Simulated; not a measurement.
# Calculated records

Zn3Br, from a guessed structure to a relaxed one. The structure is cubic, space group Fm-3m (No. 225). Conventional cell: a = 7.012 Å, b = 7.012 Å, c = 7.012 Å, α = 90.00°, β = 90.00°, γ = 90.00°. Nearest to Br lie 8 Zn at 3.04 Å. Nearest to Zn lie 8 Zn at 3.04 Å. Nearest to Zn lie 4 Br at 3.04 Å and 4 Zn at 3.04 Å. Farther neighbours and most contacts between anions are not listed. The calculation used DFT, r2SCAN, plane-wave PAW, files of the set soft_1, scalar-relativistic, no spin, cell and ions relaxed at zero pressure; PAW set soft_1 (and 1 further level or step), with cutoff 500 eV, 7×7×7 k-mesh, Fermi-Dirac occupations, smearing width 0.05 eV, PAW set soft 1 in one of its runs. The space group, relaxed is Fm-3m, the conventional cell is a = 7.012, b = 7.012, c = 7.012 Å; α = 90.0°, β = 90.0°, γ = 90.0° and the volume per atom is 21.55 Å³ (guess 21.47). It took 2 runs, 8.9 s in all on 4 threads of AMD EPYC 7B13 (Zen 3), shared host (the runs of this entry). Zn3Br relaxes to Fm-3m with a = 7.012, b = 7.012 and c = 7.012 Å. The guessed volume was near the relaxed one. This run has no spin polarisation although its electron count is odd. Bands cross the Fermi level, so it is a metal or semimetal at this level. The electron count is odd, which forces that without spin polarisation or a larger cell.

A hypothetical structure for Zn3Br. Symmetry: Pm-3m, No. 221, cubic system. The conventional cell has a = 4.330 Å, b = 4.330 Å, c = 4.330 Å, α = 90.00°, β = 90.00°, γ = 90.00°. Nearest to Br lie 12 Zn at 3.06 Å. Nearest to Zn lie 8 Zn at 3.06 Å and 4 Br at 3.06 Å. Farther neighbours and most contacts between anions are not listed. The calculation used DFT, r2SCAN, plane-wave PAW, files of the set soft_1, scalar-relativistic, no spin, cell and ions relaxed at zero pressure; PAW set soft_1 (and 1 further level or step), with cutoff 500 eV, 6×6×6 k-mesh, Fermi-Dirac occupations, smearing width 0.05 eV, PAW set soft 1 in one of its runs. The space group, relaxed is Pm-3m. The conventional cell is a = 4.330, b = 4.330, c = 4.330 Å; α = 90.0°, β = 90.0°, γ = 90.0° and the volume per atom is 20.29 Å³ (guess 21.84). It took 2 runs, 11 s in all on 4 threads of AMD EPYC 7B13 (Zen 3), shared host (the runs of this entry). Zn3Br relaxes to Pm-3m with a = 4.330, b = 4.330 and c = 4.330 Å. The guessed volume was 8 % too large. This run has no spin polarisation although its electron count is odd. Bands cross the Fermi level, so it is a metal or semimetal at this level. The electron count is odd, which forces that without spin polarisation or a larger cell.

[Hosts, paths, dates, database ids (printed as entryN), source tags and the programs' standing remarks are cut or masked in the printed files.]
